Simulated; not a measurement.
**What do other settings change for random alloy of the polar orthorhombic (Pca2_1) HfO2-TiO2 line, x = 0.0625 (96 atoms)?**

The cell holds 96 atoms: 30 Hf, 64 O and 2 Ti. Its edges and angles: a = 10.507 Å, b = 10.068 Å, c = 10.128 Å, α = 90.0°, β = 90.0°, γ = 90.0°. It derives from HfO2 (polar orthorhombic (Pca2_1) HfO2-TiO2) and TiO2, repeated 2×2×2. Polar orthorhombic (Pca2_1) HfO2-TiO2: 96 atoms, 2 of 32 Hf sites given to Ti at random, cell and internal coordinates interpolated linearly between the end members (Vegard's rule); not relaxed, displaced by a Gaussian of 0.02 Å. Lattice constants are starting values near those of PBE.

Geometry: as built.

Reference run: Kohn-Sham DFT, PBE, PAW (set soft_2), plane waves, cutoff 420 eV, Γ point, fixed occupations.

```
r.m.s. force component                           : 0.5148 eV/Å
pressure                                         : 4.294 GPa
gap (highest filled to lowest empty level) : 2.14 eV
SCF cycles                                       : 11
time                                             : 30 s on 4 threads of AMD EPYC 9B45 (Zen 5), shared host
```

**Question.** The same geometry is run again with each of these changes. How far do the results move, and how long does each run take?
- functional HSE06
- functional r2SCAN (500 eV)
- functional LDA
- functional PBEsol

Differences are against the plane-wave reference (Kohn-Sham DFT, PBE, PAW (set soft_2), plane waves), whose r.m.s. force component is 0.515 eV/Å. Times are for 4 threads of AMD EPYC 9B45 (Zen 5), shared host. The reference's time includes grids, which some other runs skip.

```csv
run,"Δ force, r.m.s. (meV/Å)",share of r.m.s. force (%),Δ pressure (GPa),Δ gap (eV),cycles,time,host memory (GiB)
reference,-,-,-,-,11,30 s,2.2
functional HSE06,67.7,13.2,-5.99,1.52,29,5.1 min,5.7
functional r2SCAN (500 eV),32.0,6.21,-5.76,0.309,11,28 s,3.8
functional LDA,61.5,11.9,-14.1,-0.0609,11,14 s,2.1
functional PBEsol,33.1,6.42,-7.70,-0.0133,11,13 s,2.2
```

Among the changes of functional, dispersion, potentials or spin set against this reference, functional HSE06 moves the forces most, by 68 meV/Å r.m.s. (13 %). The gap changes by +1.52 eV with HSE06. 

[Logs are printed without paths, hosts, clocks, repeated set-up lines and the standing remarks that a program may print on its own settings, such as how far it seeks lower states.]

[Hosts, paths, dates, database ids (printed as entryN), source tags and the programs' standing remarks are cut or masked in the printed files.]
